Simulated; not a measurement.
# Lattice dynamics of CSeO (built on the sites of a database entry of CSO), part 3 of 3

Aim: the vibrations of CSeO (built on the sites of a database entry of CSO), their spectra, and whether the structure is stable.

DFT PBEsol, scalar-relativistic, plane waves, norm-conserving pseudopotentials.

So far. Step 4 (Relaxing to small forces for the phonons): The largest force component left is 0.76 meV/Å and the pressure is -0.009 GPa, within the tolerances set. The cell now holds 25.79 Å³/atom. Step 5 (Zone-centre response): Before it was imposed, the acoustic sum rule was missed by 6.1e-4 eV/Å² and the charge sum rule by 6.1e-5 e. Small misses are needed for a sound result but don't prove that mesh and cutoff are converged. The relaxed cell has a = 6.670, c = 6.025 Å (conventional setting).

The structure was built from a prototype and need not be the compound's stable phase.

## 6. The dispersion

Stability and thermal properties need the whole zone. Linear response on a 2×2×2 q mesh gives force constants as far as a supercell of that size would, and the tensors from the zone-centre run are typed in so that the long-range dipole term is interpolated apart.

Input file input.yaml:

```yaml
crystal:
  lattice:
    - [3.3348914292, 1.9254004644, 2.0083679804]
    - [-3.3348914292, 1.9254004644, 2.0083679804]
    - [0.0, -3.8508009288, 2.0083679804]
  atoms:
    - { symbol: C, position: [0.8068918496, 0.8068918496, 0.8068918496] }
    - { symbol: Se, position: [0.5231643836, 0.5231643836, 0.5231643836] }
    - { symbol: O, position: [1.0001437669, 1.0001437669, 1.0001437669] }
kpoints:
  mp_grid: { grid: [6, 6, 6] }
hamiltonian:
  xc: pbesol
  pseudopotentials: { kind: nc }
scf:
  occupations: { method: fixed }
output:
  eigenvalues: true
phonons:
  method: dfpt
  qmesh: [2, 2, 2]
  temperatures: { t_max: 1000, t_step: 50 }
  qpath:
    path:
      - [[0.0, 0.0, 0.0], [0.5, 0.0, 0.0], [0.5, -0.5, 0.5], [0.34800649, -0.65199351, 0.34800649]]
      - [[0.34800649, 0.34800649, 0.34800649], [0.0, 0.0, 0.0], [0.5, -0.5, 0.0]]
    npoints: 10
  non_analytic_term:
    high_frequency_dielectric_tensor: [[2.1551, 0.0, 0.0], [0.0, 2.1551, 0.0], [0.0, 0.0, 3.2914]]
    born_effective_charges:
      - { species: C, tensor: [[0.0201, 0.0, 0.0], [0.0, 0.0201, 0.0], [0.0, 0.0, 3.3917]] }
      - { species: Se, tensor: [[0.1134, 0.0, 0.0], [0.0, 0.1134, 0.0], [0.0, 0.0, -0.6709]] }
      - { species: O, tensor: [[-0.1335, 0.0, 0.0], [0.0, -0.1335, 0.0], [0.0, 0.0, -2.7209]] }
    source: "zone-centre run at this cell"
```

Started as:

```bash
> dft run input.yaml --threads 4 --pin off --max-ram 7168MiB --backend cpu --events-out ev --progress --plain --runs-dir out
```

Numbers of over 12 decimals in the logs are rounded to 6 here.

Output:

```text
Warning: phonons: the dynamical matrix that this run interpolates holds no multipole term above the dipole-dipole one, and a site of this crystal is no centre of inversion, so its interpolated transverse optical and acoustic branches and sound speeds can stay off near Gamma, and the density of states and the thermodynamics with them. What a run solves at a wave vector of phonons.qpoints, Gamma apart, where the deck admits one, is free of this, and under fd what a larger phonons.supercell samples
[...]
Crystal: 3 atoms, lattice volume = 77.374 Å³
Basis set: ecut = 1170.089609 eV, 6989 PW (Γ), exchange–correlation on 100×100×100 points (8 copies of the dense FFT grid, shifted against one another)
Bands: 17, of which v1, the nominal top of the filled ones, is band 13 counted from 1 (12 counted from 0)
Symmetry: 6 space group operations
k-points: 32 of 216 (time reversal used)
[...]
SCF iter   1: F=—  HF=-3907.081757 eV  |F-HF|=—  |Δ(HF+E_count)|=         —  Δρ=6.20e-2  dr2=3.01e0  ethr=3.10e-3  ⟨swp⟩=5.0  Hψ=2711  notcnv=0  defer=64
[...]
SCF iter  11: F=-3906.103347 eV  HF=-3906.103347 eV  |F-HF|=1.82e-12  |Δ(HF+E_count)|=  2.41e-11  Δρ=5.43e-8  dr2=8.10e-13  ethr=1.00e-12  ⟨swp⟩=10.9  Hψ=3807  notcnv=0
SCF 1 converged in 11 iterations: F = -3906.103347 eV  dr2 = 8.10e-13
[...]
DFPT response loops at q = (0, 0, 0) (fractional): preconditioner auto → none (the input reference at scf.mixing.eps_inf says where Resta's filter doesn't serve); β = 0.50; Broyden in place of MSR1
[...]
WARN: phonons: 76 modes above zero would be rigid motions if what is in doubt were free, and are counted in the zero-point energy, free energy, entropy and heat capacity. With what each adds to F at 1000 K, by the weight of its row in the mesh: 5.81 cm⁻¹ (-0.001 eV; rigid weight 0.942, of which rotation 0.000), 8.80 cm⁻¹ (-0.001 eV; rigid weight 0.944, of which rotation 0.000), 10.66 cm⁻¹ (-0.001 eV; rigid weight 0.998, of which rotation 0.000), 12.89 cm⁻¹ (-0.001 eV; rigid weight 0.927, of which rotation 0.000), 13.72 cm⁻¹ (-0.001 eV; rigid weight 0.936, of which rotation 0.000), 14.04 cm⁻¹ (-0.001 eV; [rest of the remark cut]
SCF converged after 11 iterations
Free energy (F): -3906.103347 eV
[...]
Internal energy: -3906.103347 eV  (E = F + TS)
E sigma→0 (E₀):  -3906.103347 eV
Fermi energy:    0.294000 eV
[...]
--- Band table (eV; the first three rows and the last of 32) ---
  k-point 0: bands = [... 9 lower, -4.6034, -4.1062, 0.1804, 0.1804, 4.4033, 4.4033, 4.9481, 7.8066]
  k-point 1: bands = [... 9 lower, -4.6056, -4.2640, 0.0015, 0.2082, 4.4641, 4.5355, 5.4719, 7.8137]
  k-point 2: bands = [... 9 lower, -4.6100, -4.5440, -0.2955, 0.2650, 4.5903, 4.8813, 6.5423, 7.8659]
  k-point 31: bands = [... 9 lower, -4.8783, -4.8206, -0.5342, -0.5342, 5.2658, 5.2658, 6.6212, 8.9907]
--- Phonons (Γ-DFPT): 6 representative perturbations + reference (Σ response iterations 18) ---
  ASR residual: 7.987e-5 → 0.000e0 eV/Å²; symmetrization residual: 1.882e-5 eV/Å²
  ASR residual per site (eV/Å²): 4.64e-5 4.89e-5 7.99e-5
  Γ frequencies (cm⁻¹): 0.00 0.00 0.00 61.59 61.59 449.39 449.39 656.70 1986.70
--- Phonons (arbitrary-q DFPT): 4 irreducible q on the 2×2×2 mesh ---
  q = [0.0000, 0.0000, 0.0000] (star 1, of the zone-centre solve; hermiticity 3.20e-7, symmetrization 4.91e-16): -0.00 0.00 0.00 61.59 61.59 449.39 449.39 656.70 1986.70
  q = [0.0000, 0.0000, -0.5000] (star 3, 9 solved perturbations on 68 of 216 k-point pairs; hermiticity 6.93e-8, symmetrization 2.55e-14, the responses' own estimated error 6.9e-5 eV/Å²): 23.63 27.29 36.75 49.96 51.58 445.88 454.95 660.30 2020.86
  q = [0.0000, -0.5000, -0.5000] (star 3, 6 solved perturbations in 540 linear systems a pass and spin channel, the states on 112 of 216 k-point pairs; hermiticity 4.16e-8, symmetrization 8.31e-12, the responses' own estimated error 7.8e-5 eV/Å²): 18.04 24.80 29.34 48.31 58.41 446.11 449.23 658.92 2010.16
[...]
sum rule: each row above includes the acoustic sum rule's correction from the zone centre's row sums; it moved no ω² by more than (1.17 cm⁻¹)²
  mesh force constants: q→R imaginary residual 0.00e0; ASR residual 7.987e-5 → 0.000e0 eV/Å²; symmetrization residual 1.421e-14 eV/Å²
  interpolated dispersion: 53 rows × 9 modes
  density of states and harmonic sums: on the 16×16×16 q-mesh, interpolated from the force constants of a 2×2×2 supercell (with the dipole–dipole term of supplied tensors)
  largest difference from the sums on the solved wave vectors: F 1.20e-1 eV, S 1.46e-4 and C_V 2.49e-5 eV/K
  zero-point energy: 0.232348 eV/cell   skipped modes (ω ≤ 0): 40, of them read as no rigid motion or as one in doubt: 37 (8.496e-2 modes/cell left out, lowest -14.12 cm⁻¹)   rigid motions above zero, counted: 76   left out of the sums: 9.52e-3 of the cell's modes: C_V's classical limit lies that fraction below 3 k_B per atom; for a crystal, a wire or a layer, F and S can be off by more, and a phonons.interpolated_qmesh denser along its periods is the remedy for the sampling
```

Wall time 2.5 min (4 threads of Arm Neoverse V2, shared host); peak memory 1.6 GiB; 10 min of CPU time.

This step gave:

* sum-rule residual before enforcement: 7.99e-5 eV/Å²
* lowest frequency on the path: -14.12 cm⁻¹
* highest frequency on the path or at a solved wavevector: 2055 cm⁻¹
* lowest mode on the q mesh (acoustic modes at Γ apart): 18.04 cm⁻¹

Frequencies (cm⁻¹) solved at each irreducible wavevector; negative means imaginary. Frequencies by wavevector, by row:

```csv
q in reciprocal lattice units,star,mode 1,mode 2,mode 3,mode 4,mode 5,mode 6,mode 7,mode 8,mode 9
0 0 0,1,0,0,0,61.6,61.6,449.4,449.4,656.7,1987
0 0 -0.5,3,23.6,27.3,36.8,50,51.6,445.9,454.9,660.3,2021
0 -0.5 -0.5,3,18,24.8,29.3,48.3,58.4,446.1,449.2,658.9,2010
-0.5 -0.5 -0.5,1,23.6,23.6,37,37,55.1,453.1,453.1,660.1,1998
```

Interpolated from a 2×2×2 q mesh, rough between the solved points, with the LO-TO term (at Γ the limit along the path; where Γ stands inside the path, tables give the limit on arrival). The phonon branches at the labelled points (cm⁻¹):

```csv
point,branch 1,branch 2,branch 3,branch 4,branch 5,branch 6,branch 7,branch 8,branch 9
Γ,0,0,0,62,62,449,449,657,2027
halfway,13,14,36,53,58,448,452,659,2024
L,24,27,37,50,52,446,455,660,2021
halfway,9,23,39,46,55,449,454,660,2008
T,24,24,37,37,55,453,453,660,1998
halfway,26,26,42,42,45,451,451,659,2002
P0,27,28,28,51,51,448,448,659,2012
jump to P2,27,28,28,51,51,448,448,659,2012
halfway,19,19,49,49,53,450,450,663,2032
Γ,0,0,0,62,62,449,449,657,2055
halfway,-11,15,30,55,60,448,449,658,1998
F,18,25,29,48,58,446,449,659,2010
```

The phonon branches as a text plot (rows in cm⁻¹; labels by their first letter):

```
   2012 |********************************************************
   1925 |
   1839 |
   1753 |
   1667 |
   1581 |
   1494 |
   1408 |
   1322 |
   1236 |
   1150 |
   1063 |
    977 |
    891 |
    805 |
    719 |
    632 |********************************************************
    546 |
    460 |********************************************************
    374 |
    288 |
    201 |
    115 |
     29 |********************************************************
         Γ         L           T    P|P             Γ           F
```

The phonon density of states has structure finer than the step of the table below, so its rows give means over 100 cm⁻¹, whole bins alone (the curve runs from -10 to 2050 cm⁻¹). Peaks (cm⁻¹: height): 50.0: 0.114, 450.0: 0.1, 650.0: 0.0358, 2010.0: 0.0385.

Tetrahedra on a 16×16×16 mesh, mean over bins of 20 cm-1. Interpolated from a 2×2×2 q mesh, rough between the solved points. Phonon density of states against wavenumber; means over each step:

```csv
wavenumber (cm⁻¹),phonon density of states (1/cm⁻¹/cell)
100,0.0124
200,0
300,0
400,0.01
500,0.01
600,0.00358
700,0.00642
800,0
900,0
1000,0
1100,0
1200,0
1300,0
1400,0
1500,0
1600,0
1700,0
1800,0
1900,0
2000,0.00998
```

The partial phonon density of states has structure finer than the step of the table below, so its rows give means over 50 cm⁻¹, whole bins alone (the curve runs from -24.1 to 2120 cm⁻¹). Peaks (cm⁻¹: height): C 43.3: 0.0101, 447.8: 0.0398, 663.5: 0.00602, 2011.8: 0.0148; O 43.3: 0.0350, 447.8: 0.0102, 663.5: 0.0127, 2011.8: 0.00792; Se 29.8: 0.0482, 663.5: 0.00637.

Phonopy on the run's constants, 13x13x13 mesh, Gaussian sigma 15.3 cm-1. Interpolated from a 2×2×2 q mesh, rough between the solved points. Table of partial phonon density of states by wavenumber; means over each step; values in 1/cm⁻¹/cell:

```csv
wavenumber (cm⁻¹),C,O,Se
50,0.00743,0.0261,0.0288
100,5.6e-4,0.00250,0.00131
150,0,0,0
200,0,0,0
250,0,0,0
300,0,0,0
350,0,0,0
400,0.00258,6.6e-4,6.9e-5
450,0.0266,0.00685,7.1e-4
500,0.00195,5.0e-4,5.2e-5
550,3.7e-7,0,0
600,1.1e-4,2.2e-4,1.1e-4
650,0.00384,0.00808,0.00406
700,8.6e-4,0.00182,9.2e-4
750,0,5.9e-7,5.9e-7
800,0,0,0
850,0,0,0
900,0,0,0
950,0,0,0
1000,0,0,0
1050,0,0,0
1100,0,0,0
1150,0,0,0
1200,0,0,0
1250,0,0,0
1300,0,0,0
1350,0,0,0
1400,0,0,0
1450,0,0,0
1500,0,0,0
1550,0,0,0
1600,0,0,0
1650,0,0,0
1700,0,0,0
1750,0,0,0
1800,0,0,0
1850,0,0,0
1900,0,0,0
1950,3.5e-4,1.9e-4,7.4e-7
2000,0.00950,0.00508,3.4e-5
2050,0.00314,0.00168,1.1e-5
```

Symmetry leaves 4 wavevectors to solve. The lowest mode among them, the acoustic zeros apart, lies at q = (0, -0.5, -0.5) and is real, 18.0 cm⁻¹. Between them the interpolated path dips to 14i cm⁻¹.

## 7. What came out

| Item | Value |
| --- | --- |
| space group after relaxation (within 0.01 Å) | R3m |
| volume per atom | 25.8 Å³ |
| gap on the k-mesh | 4.09 eV |
| highest optical mode at the zone centre (no LO-TO term) | 1987 cm⁻¹ |
| top of the zone-centre spectrum with the field | 2055 cm⁻¹ |
| lowest optical zone-centre mode | 61.6 cm⁻¹ |
| mean high-frequency dielectric constant | 2.53 |
| mean static dielectric constant | 2.72 |
| largest Born charge (third of the trace) | 1.14 e |
| lowest mode on the q mesh (acoustic modes at Γ apart) | 18.0 cm⁻¹ |
| highest frequency on the path or at a solved wavevector | 2055 cm⁻¹ |
| imaginary modes on the 2×2×2 q mesh | none |

What this shows: No mode is imaginary at the 4 irreducible wavevectors solved, but between them the interpolated path dips to 14.1i cm⁻¹, so stability is not settled. Without the field, the optical modes at Γ span 62 to 1987 cm⁻¹. The highest mode in this list at Γ, 1986.7 cm⁻¹, has its largest share on C (65 % of the kinetic energy). With the macroscopic field of the longitudinal modes the top of the zone-centre spectrum lies at 2055 cm⁻¹, against 1987 cm⁻¹ without it. Lattice motion raises the mean dielectric constant from 2.534 to 2.722. The strongest infrared line is at 1987 cm⁻¹. Averaged over orientations, the strongest Raman line at 532 nm and 300 K is at 62 cm⁻¹, among the modes without the field; their longitudinal partners can be Raman active too. The interpolated path dips to 14i cm⁻¹ between the solved wavevectors, which may come from the interpolation; a denser q mesh would tell. The q mesh stands for a supercell only 8.7 Å across, so branches between the solved wavevectors are rough. The program warns that the interpolation holds no quadrupole term, so branches close to Γ can be off in this crystal. The starting cell was built on a prototype and not taken from a measurement, so the phase need not exist. These are harmonic frequencies at zero temperature: anharmonic shifts, linewidths and thermal expansion are left out.

[Logs are printed without paths, hosts, clocks, repeated set-up lines and the standing remarks that a program may print on its own settings, such as how far it seeks lower states.]

[Hosts, paths, dates, database ids (printed as entryN), source tags and the programs' standing remarks are cut or masked in the printed files.]
